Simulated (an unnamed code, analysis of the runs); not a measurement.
# Transmission past a defect: (2,2) C nanotube, Al in place of one C, part 4 of 4

What does the defect do to the conductance?

unnamed code; DFT PBE, plane waves, PAW; relaxation of a wire's period (the session's first sound run).

So far, channels at the energy nearest the Fermi level, one spin: step 3 (bands of the perfect wire) 2.

### 5. Transmission

This step: DFT PBE, plane waves, PAW; transmission of a junction in a wire (unnamed code).

The cell is now read as a scatterer between two semi-infinite leads, named by two sites one period apart. The scattering states in its self-consistent potential are matched to the leads' states at each energy. One point across is taken, as for a wire in vacuum.

Contents of input.yaml:

```yaml
crystal:
  lattice:
    - [9.512, 0.0, 0.0]
    - [0.0, 9.512, 0.0]
    - [0.0, 0.0, 23.241624588]
  atoms:
    - { symbol: C, position: [0.620001145, 0.586690418, -1.0e-10] }
    - { symbol: C, position: [0.636341847, 0.442004633, -1.0e-10] }
    - { symbol: C, position: [0.413309582, 0.620001145, 0.0555555559] }
    - { symbol: C, position: [0.557995367, 0.636341847, 0.0555555559] }
    - { symbol: C, position: [0.442004633, 0.363658153, 0.0555555559] }
    - { symbol: C, position: [0.586690418, 0.379998855, 0.0555555559] }
    - { symbol: C, position: [0.363658153, 0.557995367, -1.0e-10] }
    - { symbol: C, position: [0.379998855, 0.413309582, -1.0e-10] }
    - { symbol: C, position: [0.620001145, 0.586690418, 0.1111111109] }
    - { symbol: C, position: [0.636341847, 0.442004633, 0.1111111109] }
    - { symbol: C, position: [0.413309582, 0.620001145, 0.1666666669] }
    - { symbol: C, position: [0.557995367, 0.636341847, 0.1666666669] }
    - { symbol: C, position: [0.442004633, 0.363658153, 0.1666666669] }
    - { symbol: C, position: [0.586690418, 0.379998855, 0.1666666669] }
    - { symbol: C, position: [0.363658153, 0.557995367, 0.1111111109] }
    - { symbol: C, position: [0.379998855, 0.413309582, 0.1111111109] }
    - { symbol: C, position: [0.620001145, 0.586690418, 0.2222222219] }
    - { symbol: C, position: [0.636341847, 0.442004633, 0.2222222219] }
    - { symbol: C, position: [0.413309582, 0.620001145, 0.2777777779] }
    - { symbol: C, position: [0.557995367, 0.636341847, 0.2777777779] }
    - { symbol: C, position: [0.442004633, 0.363658153, 0.2777777779] }
    - { symbol: C, position: [0.586690418, 0.379998855, 0.2777777779] }
    - { symbol: C, position: [0.363658153, 0.557995367, 0.2222222219] }
    - { symbol: C, position: [0.379998855, 0.413309582, 0.2222222219] }
    - { symbol: C, position: [0.6191261217, 0.5864039784, 0.3308320939] }
    - { symbol: C, position: [0.6372249171, 0.4416047045, 0.3338813036] }
    - { symbol: C, position: [0.4222269771, 0.6316223557, 0.3874831064] }
    - { symbol: C, position: [0.5655609741, 0.6605385678, 0.3814382626] }
    - { symbol: C, position: [0.441891841, 0.3699166223, 0.3905613767] }
    - { symbol: C, position: [0.5928586518, 0.3770145784, 0.3913373309] }
    - { symbol: C, position: [0.3654668514, 0.5628842846, 0.3345132625] }
    - { symbol: C, position: [0.3839898704, 0.4166791037, 0.3351616725] }
    - { symbol: Al, position: [0.6801483914, 0.6089035209, 0.4450587704] }
    - { symbol: C, position: [0.6667375365, 0.4000604666, 0.4445074045] }
    - { symbol: C, position: [0.4227183364, 0.6332171728, 0.5012830166] }
    - { symbol: C, position: [0.5655817461, 0.6636725489, 0.5083155445] }
    - { symbol: C, position: [0.4419708449, 0.3712892327, 0.4983725759] }
    - { symbol: C, position: [0.5931753968, 0.3795344589, 0.4977905036] }
    - { symbol: C, position: [0.3765538244, 0.5775974555, 0.4444462507] }
    - { symbol: C, position: [0.3832624042, 0.4285437618, 0.4444242189] }
    - { symbol: C, position: [0.6184769716, 0.5897490238, 0.5592337977] }
    - { symbol: C, position: [0.6377459181, 0.4451782731, 0.5550822116] }
    - { symbol: C, position: [0.4124499958, 0.622286001, 0.6111523612] }
    - { symbol: C, position: [0.5580921588, 0.6370168896, 0.6134378288] }
    - { symbol: C, position: [0.4426014308, 0.3653921975, 0.6099061782] }
    - { symbol: C, position: [0.5871159701, 0.381830964, 0.6106025802] }
    - { symbol: C, position: [0.3659020097, 0.5652381431, 0.5542730747] }
    - { symbol: C, position: [0.3838045548, 0.4187491024, 0.5533574675] }
    - { symbol: C, position: [0.620001145, 0.586690418, 0.6666666669] }
    - { symbol: C, position: [0.636341847, 0.442004633, 0.6666666669] }
    - { symbol: C, position: [0.413309582, 0.620001145, 0.7222222219] }
    - { symbol: C, position: [0.557995367, 0.636341847, 0.7222222219] }
    - { symbol: C, position: [0.442004633, 0.363658153, 0.7222222219] }
    - { symbol: C, position: [0.586690418, 0.379998855, 0.7222222219] }
    - { symbol: C, position: [0.363658153, 0.557995367, 0.6666666669] }
    - { symbol: C, position: [0.379998855, 0.413309582, 0.6666666669] }
    - { symbol: C, position: [0.620001145, 0.586690418, 0.7777777779] }
    - { symbol: C, position: [0.636341847, 0.442004633, 0.7777777779] }
    - { symbol: C, position: [0.413309582, 0.620001145, 0.8333333329] }
    - { symbol: C, position: [0.557995367, 0.636341847, 0.8333333329] }
    - { symbol: C, position: [0.442004633, 0.363658153, 0.8333333329] }
    - { symbol: C, position: [0.586690418, 0.379998855, 0.8333333329] }
    - { symbol: C, position: [0.363658153, 0.557995367, 0.7777777779] }
    - { symbol: C, position: [0.379998855, 0.413309582, 0.7777777779] }
    - { symbol: C, position: [0.620001145, 0.586690418, 0.8888888889] }
    - { symbol: C, position: [0.636341847, 0.442004633, 0.8888888889] }
    - { symbol: C, position: [0.413309582, 0.620001145, 0.9444444444] }
    - { symbol: C, position: [0.557995367, 0.636341847, 0.9444444444] }
    - { symbol: C, position: [0.442004633, 0.363658153, 0.9444444444] }
    - { symbol: C, position: [0.586690418, 0.379998855, 0.9444444444] }
    - { symbol: C, position: [0.363658153, 0.557995367, 0.8888888889] }
    - { symbol: C, position: [0.379998855, 0.413309582, 0.8888888889] }
kpoints:
  mp_grid: { grid: [1, 1, 4] }
scf:
  occupations: { method: fermi_dirac, width: 0.05 }
hamiltonian:
  xc: pbe
output:
  transmission:
    e_range: [-1.5, 1.5]
    de: 0.05
    kmesh: [1, 1]
    reduced_basis: true
    leads: [[64, 0]]
  dos: { projected: true, e_range: [-4, 3] }
  write_potential: true
  write_density: true
  volumetric_format: npy
  elf: true
basis:
  ecutwfc: "340 eV"
```

Run with:

```sh
dft run input.yaml --threads 8 --pin off --max-ram 16384MiB --backend cpu --events-out ev --progress --plain --runs-dir out
```

Numbers of over 12 decimals in the logs are rounded to 6 here.

Output:

```text
[...]
Crystal: 72 atoms, lattice volume = 2102.859 Å³
Basis set: ecut = 340 eV, 29909 PW (Γ)
Bands: 216, of which v1, the nominal top of the filled ones, is band 144 counted from 1 (143 counted from 0)
Symmetry: 1 space group operations
[...]
k-points: 3 of 4 (time reversal used)
[...]
SCF iter   1: F=—  HF=-18274.897646 eV  |F-HF|=—  |Δ(HF+E_count)|=         —  Δρ=8.65e-3  dr2=1.69e0  ethr=1.77e-3  ⟨swp⟩=7.0  Hψ=3319  notcnv=0  defer=135
[...]
SCF iter  12: F=-18274.794630 eV  HF=-18274.794630 eV  |F-HF|=2.05e-8  |Δ(HF+E_count)|=   2.16e-8  Δρ=1.06e-6  dr2=4.33e-8  ethr=3.48e-11  ⟨swp⟩=34.3  Hψ=5102  notcnv=0
SCF 1 converged in 12 iterations: F = -18274.794630 eV  dr2 = 4.33e-8
[...]
transmission: 14 of 41 steps passed
transmission: 24 of 41 steps passed
transmission: 34 of 41 steps passed
transmission: 41 of 41 steps passed
WARN: The output density's exchange-correlation potential varies sharply where the density is thin. Do not read a vacuum level from v_tot or v_xc, or from such a field of the output density. On a cell that repeats whose density bears no net charge and no dipole along the vacuum's axis use v_es (v_loc + v_h of the components); under efield.dipole_correction with no amplitude use v_es + v_field, which holds any externa [...]
SCF converged after 12 iterations
Free energy (F): -18274.794630 eV
[...]
Internal energy: -18274.614062 eV  (E = F + TS)
E sigma→0 (E₀):  -18274.704346 eV
Entropy (-TS):   -0.180568 eV (-2.508 meV/atom)
Fermi energy:    -0.830199 eV
[...]
--- Band table (eV) ---
  k-point 0: bands = [... 140 lower, -1.1149, -1.0194, -0.9153, -0.8086, -0.6722, -0.6639, -0.5524, -0.5058, ... 68 higher]
  k-point 1: bands = [... 140 lower, -1.0723, -0.9684, -0.9423, -0.8332, -0.7220, -0.6894, -0.4531, -0.3784, ... 68 higher]
  k-point 2: bands = [... 140 lower, -1.0478, -0.9704, -0.9408, -0.8569, -0.7407, -0.7071, -0.2701, -0.2409, ... 68 higher]
--- Transmission ---
  basis      : 641 plane waves across, 41 finite elements along
  points     : 1, standing for a mesh of 1 x 1
[...]
crystal 0  : C8, at the sites [64, 0], period 2.5824 Å, over 15.49 Å; its Hamiltonian steps by up to 23.3 meV
[...]
channels       : 2.000000e0 a spin
[...]
junction   : crystal 0 to crystal 0, -0.12 to 20.54 Å
    transmission   : 5.014375e-1 a spin
[...]
```

Elapsed: 4.4 min, on 8 threads of Arm Neoverse V1, shared host; peak memory 5.6 GiB; 30 min of CPU time.

Numbers from this step:

| Property | Result |
| --- | --- |
| energy at zero smearing | -18274.7043 eV |
| transmission at the energy nearest the Fermi level, one spin | 0.5014 |
| step of the lead's Hamiltonian | 23.3 meV |

Table of transmission, one spin by energy, zero at the Fermi level:

energy (eV), transmission, one spin and a bar from the least value:
```
    -1.50       0.89 #########
    -1.35       0.96 ##########
    -1.20       0.97 ##########
    -1.05       0.96 ##########
    -0.95       0.96 ##########
    -0.80       0.95 ##########
    -0.65       0.93 #########
    -0.50       0.91 #########
    -0.35       0.88 #########
    -0.25       1.04 ###########
    -0.20       0.94 #########
    -0.05       0.26 
     0.00       0.50 ###
     0.05       0.28 
     0.20       1.13 ############
     0.35       1.67 ####################
     0.50       1.86 ######################
     0.65       1.89 #######################
     0.80       1.80 #####################
     0.95       2.20 ###########################
     1.05       2.40 ##############################
     1.10       2.42 ##############################
     1.20       2.38 #############################
     1.35       2.21 ###########################
     1.50       1.98 ########################
```

Open channels of the lead, one spin against energy, zero at the Fermi level:

energy (eV), open channels of the lead, one spin and a bar from the least value:
```
    -1.50       1.00 
    -1.40       1.00 
    -1.35       1.00 
    -1.25       1.00 
    -1.20       1.00 
    -1.10       1.00 
    -1.00       1.00 
    -0.95       1.00 
    -0.85       1.00 
    -0.75       1.00 
    -0.70       1.00 
    -0.60       1.00 
    -0.55       1.00 
    -0.45       1.00 
    -0.35       1.00 
    -0.30       1.00 
    -0.20       2.00 ###############
    -0.10       2.00 ###############
    -0.05       2.00 ###############
     0.00       2.00 ###############
     0.05       2.00 ###############
     0.10       2.00 ###############
     0.20       2.00 ###############
     0.30       2.00 ###############
     0.35       2.00 ###############
     0.45       2.00 ###############
     0.55       2.00 ###############
     0.60       2.00 ###############
     0.70       2.00 ###############
     0.75       3.00 ##############################
     0.85       3.00 ##############################
     0.95       3.00 ##############################
     1.00       3.00 ##############################
     1.10       3.00 ##############################
     1.20       3.00 ##############################
     1.25       3.00 ##############################
     1.35       3.00 ##############################
     1.40       3.00 ##############################
     1.50       3.00 ##############################
```

Projected DOS an atom over height of the atomic layer and energy from the Fermi level.  broadened by a Gaussian of 0.15 eV, since few k-points sample the long cell.

Ten even steps from '0' (0.030 states/eV) to '9' (0.717 states/eV), each cell a mean:
```
222222333222222222
222233363332222222
333332393234333333
222221262122222222
112121252221211111
333222454222333333
333322333233333444
211221101122112111
000000000000000000
000000000000000000
000000000000000000
000001121100000000
001112554211100000
222222333222222323
333322333223333332
222333475333222222
322223564322223333
343224434422343444
333234323432333333
444554323455444444
777764423467777677
666563545466766666
```
Columns: height of the atomic layer (Å) from 1.29 to 23.2; rows upwards: energy from the Fermi level (eV) from -3.98 to 1.47.

Valence density in the ca plane at fractional y = 0.620, with atoms of C and Al within 0.2 Å of it. It is the smooth field of the valence electrons, not physical close to the nuclei.

Ten even steps from '0' (0.0 e/Å³) to '9' (1.9 e/Å³), each cell a mean:
```
00000000000000000000000000000000000000000000
00000000000000000000000000000000000000000000
00000000000000000000000000000000000000000000
00000000000000000000000000000000000000000000
00000000000000000000000000000000000000000000
00000000000000000000000000000000000000000000
11000001100000110000000000000110000011000001
34311113431112333111100011112332111343211124
77643357774345777543210123346876435777533467
87888888788889889876411136689889989988888887
44579974457997545786310136775446998544699854
11259941125994212586310126752113895211489521
11259941124994112598421247852113895211389521
32479963236996334799754579984336997423699742
55678875557887656788887888887667888655788865
44444444444444455433455543345554444444444444
22111112211111222110112110112221111122111112
00000000000000000000000000000000000000000000
00000000000000000000000000000000000000000000
00000000000000000000000000000000000000000000
00000000000000000000000000000000000000000000
00000000000000000000000000000000000000000000
00000000000000000000000000000000000000000000
00000000000000000000000000000000000000000000
```
Columns run along c (16.0 Å, from fractional 0.10 to 0.79 of the cell), rows up along a (9.5 Å). Atoms in or near the plane, at fractional coordinates: C at (0.17, 0.41), C at (0.17, 0.56), C at (0.28, 0.41), C at (0.28, 0.56), C at (0.39, 0.42), Al at (0.45, 0.68), C at (0.50, 0.42), C at (0.61, 0.41), C at (0.61, 0.56), C at (0.72, 0.41), C at (0.72, 0.56).

Electrostatic potential energy in the ca plane at fractional y = 0.620, with atoms of C and Al within 0.2 Å of it. With pseudopotentials it is smooth inside the atoms' cores, unlike the true potential.

Ten even steps from '0' (-58 eV) to '9' (4 eV), each cell a mean:
```
99999999999999999999999999999999999999999999
99999999999999999999999999999999999999999999
99999999999999999999999999999999999999999999
99999999999999999999999999999999999999999999
99999999999999999999888889999999999999999999
99999999999999999998766678999999999999999999
99999999999999999998667668999999999999999999
76799987679998767898678768998668999767899976
20477772037777204778767668775016777402777740
31451263145115314525777786344125214413621451
77730057774004777414888885247676002777500377
88863378886337888757899987678887426888743688
89874478987447898623788873268887446898743689
88730058884004777400465650037775003788500378
66740056675005656512541462156465004766610476
76786687678668756877863588786468667766876776
88899998889999888999988899998889999888999998
99999999999999999999999999999999999999999999
99999999999999999999999999999999999999999999
99999999999999999999999999999999999999999999
99999999999999999999999999999999999999999999
99999999999999999999999999999999999999999999
99999999999999999999999999999999999999999999
99999999999999999999999999999999999999999999
```
Columns run along c (16.0 Å, from fractional 0.10 to 0.79 of the cell; values clipped at the 3rd and 97th percentile), rows up along a (9.5 Å). Atoms in or near the plane, at fractional coordinates: C at (0.17, 0.41), C at (0.17, 0.56), C at (0.28, 0.41), C at (0.28, 0.56), C at (0.39, 0.42), Al at (0.45, 0.68), C at (0.50, 0.42), C at (0.61, 0.41), C at (0.61, 0.56), C at (0.72, 0.41), C at (0.72, 0.56).

ELF in the ca plane at fractional y = 0.620, with atoms of C and Al within 0.2 Å of it. It is the smooth field of the valence electrons, not physical close to the nuclei.

Values, 13 rows by 16 columns, each cell a mean:
```
0.00 0.00 0.00 0.00 0.00 0.00 0.00 0.04 0.07 0.01 0.00 0.00 0.00 0.00 0.00 0.00
0.07 0.01 0.04 0.05 0.01 0.04 0.01 0.25 0.41 0.06 0.03 0.02 0.02 0.07 0.01 0.05
0.39 0.06 0.22 0.27 0.04 0.29 0.06 0.39 0.57 0.13 0.21 0.16 0.11 0.37 0.03 0.29
0.68 0.21 0.47 0.54 0.19 0.61 0.28 0.29 0.18 0.31 0.51 0.40 0.30 0.66 0.16 0.57
0.63 0.64 0.71 0.68 0.63 0.62 0.68 0.64 0.33 0.71 0.62 0.70 0.67 0.64 0.61 0.68
0.63 0.53 0.69 0.69 0.50 0.64 0.64 0.67 0.42 0.64 0.67 0.66 0.60 0.64 0.48 0.68
0.17 0.67 0.41 0.33 0.71 0.20 0.62 0.50 0.30 0.71 0.28 0.49 0.59 0.20 0.73 0.30
0.59 0.46 0.64 0.63 0.42 0.62 0.56 0.70 0.71 0.47 0.65 0.60 0.54 0.60 0.41 0.64
0.73 0.68 0.76 0.74 0.67 0.73 0.69 0.70 0.70 0.62 0.74 0.74 0.72 0.73 0.66 0.75
0.53 0.22 0.40 0.44 0.19 0.57 0.30 0.28 0.44 0.16 0.58 0.32 0.28 0.52 0.19 0.45
0.18 0.03 0.11 0.13 0.02 0.21 0.08 0.05 0.11 0.02 0.23 0.07 0.05 0.17 0.02 0.13
0.02 0.00 0.01 0.02 0.00 0.03 0.01 0.00 0.01 0.00 0.03 0.01 0.01 0.02 0.00 0.02
0.00 0.00 0.00 0.00 0.00 0.00 0.00 0.00 0.00 0.00 0.00 0.00 0.00 0.00 0.00 0.00
```
Columns run along c (16.0 Å, from fractional 0.10 to 0.79 of the cell), rows up along a (9.5 Å). Atoms in or near the plane, at fractional coordinates: C at (0.17, 0.41), C at (0.17, 0.56), C at (0.28, 0.41), C at (0.28, 0.56), C at (0.39, 0.42), Al at (0.45, 0.68), C at (0.50, 0.42), C at (0.61, 0.41), C at (0.61, 0.56), C at (0.72, 0.41), C at (0.72, 0.56).

The transmission at the computed energy nearest the Fermi level is 0.501, with 2 channels a spin open in the lead. The lead's Hamiltonian steps by 23.3 meV, which the program lets pass, though it counts in the error estimate.

### 6. Landauer integrals

This step: Landauer integrals over the computed T(E), interpolated linearly between its energies (analysis of the runs above).

Conductance and thermopower are moments of T(E) over the thermal window; sliding the window along E stands for a gate that leaves T(E) rigid.

Numbers from this step:

| Item | Value |
| --- | --- |
| conductance at 300 K, interpolated from T(E) | 0.3873 G₀ |
| thermopower at 300 K | 1.198 μV/K |
| Lorenz number over L0 | 1.071 |

T(E) held rigid; rough near sharp steps of T(E). Conductance at 300 K against shift of the leads' level:

shift of the leads' level (eV), conductance at 300 K (G₀) and a bar from the least value:
```
   -1.150       0.97 #########
   -1.050       0.96 #########
   -1.000       0.96 #########
   -0.900       0.96 #########
   -0.850       0.95 #########
   -0.750       0.94 ########
   -0.650       0.93 ########
   -0.600       0.92 ########
   -0.500       0.91 ########
   -0.450       0.90 ########
   -0.350       0.89 ########
   -0.300       0.93 ########
   -0.200       0.87 #######
   -0.100       0.48 ##
   -0.050       0.38 
    0.050       0.37 
    0.100       0.47 #
    0.200       1.08 ##########
    0.300       1.53 #################
    0.350       1.65 ###################
    0.450       1.81 #####################
    0.500       1.85 ######################
    0.600       1.89 ######################
    0.650       1.89 ######################
    0.750       1.86 ######################
    0.850       1.87 ######################
    0.900       2.00 ########################
    1.000       2.30 #############################
    1.050       2.37 ##############################
    1.150       2.40 ##############################
```

T(E) held rigid; rough near sharp steps of T(E). Thermopower at 300 K against shift of the leads' level:

shift of the leads' level (eV), thermopower at 300 K (μV/K) and a bar from the least value:
```
   -1.150        0.0 ##################
   -1.050        0.2 ##################
   -0.950        0.4 ##################
   -0.800        0.7 ##################
   -0.700        0.9 ##################
   -0.600        1.3 ##################
   -0.500        1.6 ##################
   -0.400        0.2 ##################
   -0.250        3.9 ###################
   -0.150       42.9 ##############################
   -0.050       14.6 ######################
    0.050      -11.6 ##############
    0.150      -60.8 
    0.250      -24.3 ###########
    0.400       -6.4 ################
    0.500       -2.8 #################
    0.600       -0.4 #################
    0.700        1.0 ##################
    0.800       -0.5 #################
    0.950      -10.0 ###############
    1.050       -3.1 #################
    1.150        0.9 ##################
```

The two levels move by half the bias each and T(E) is held rigid. The current from the zero-bias T(E) by bias:

```csv
bias (V),current from the zero-bias T(E) (μA)
0.000,0
0.100,2.95
0.200,6.13
0.300,10.7
0.400,17.2
0.500,25.5
0.600,34.8
0.700,44.5
0.800,54.5
0.900,64.9
1.000,75.4
1.100,86.2
1.200,97.1
1.300,108
1.400,119
1.500,130
1.600,141
1.700,151
1.800,163
1.900,174
2.000,187
```

By hand, Mott's formula: S = −(π²k²T/3e) d ln T/dE, and π²k²T/3e = 7.33 μV/K × eV at 300 K. The computed T is 0.263 at -0.050 eV and 0.281 at +0.050 eV, so d ln T/dE ≈ 0.654 per eV and S ≈ -4.79 μV/K, against 1.20 from the integrals. The signs differ: ln T is not straight over the thermal window, so the sign is not firm.

The thermopower is 1.20 μV/K. The Lorenz ratio is 1.07, where the Wiedemann-Franz law gives 1. Moving the level by up to 0.1 eV either way gives -60 to 47 μV/K.

### 7. Results

```yaml
conductance_al_in_place_of_one_c: 0.387 G₀
thermopower_al_in_place_of_one_c: 1.20 μV/K
```

What this shows: Summed over the computed window, 72 % of the lead's open channels pass the defect; the conductance at 300 K is 0.387 G₀. The energy step of 0.05 eV was too wide for the program's own thermal average, so the values at 300 K come from a linear interpolation of T(E) and are rough where T(E) is steep. Transport is coherent and elastic here: the atoms are frozen, so scattering by vibrations plays no part. The free region is short: held atoms still bear up to 1.9 eV/Å after a relaxation. A cutoff under the files' recommended one was taken to save time; its effect on T(E) was not tested here. A cell with an odd number of electrons ran without spin; a level of the scatterer near the Fermi level could split if spin were allowed.

[Logs are printed without paths, hosts, clocks, repeated set-up lines and the standing remarks that a program may print on its own settings, such as how far it seeks lower states.]

[Hosts, paths, dates, database ids (printed as entryN), source tags and the programs' standing remarks are cut or masked in the printed files.]
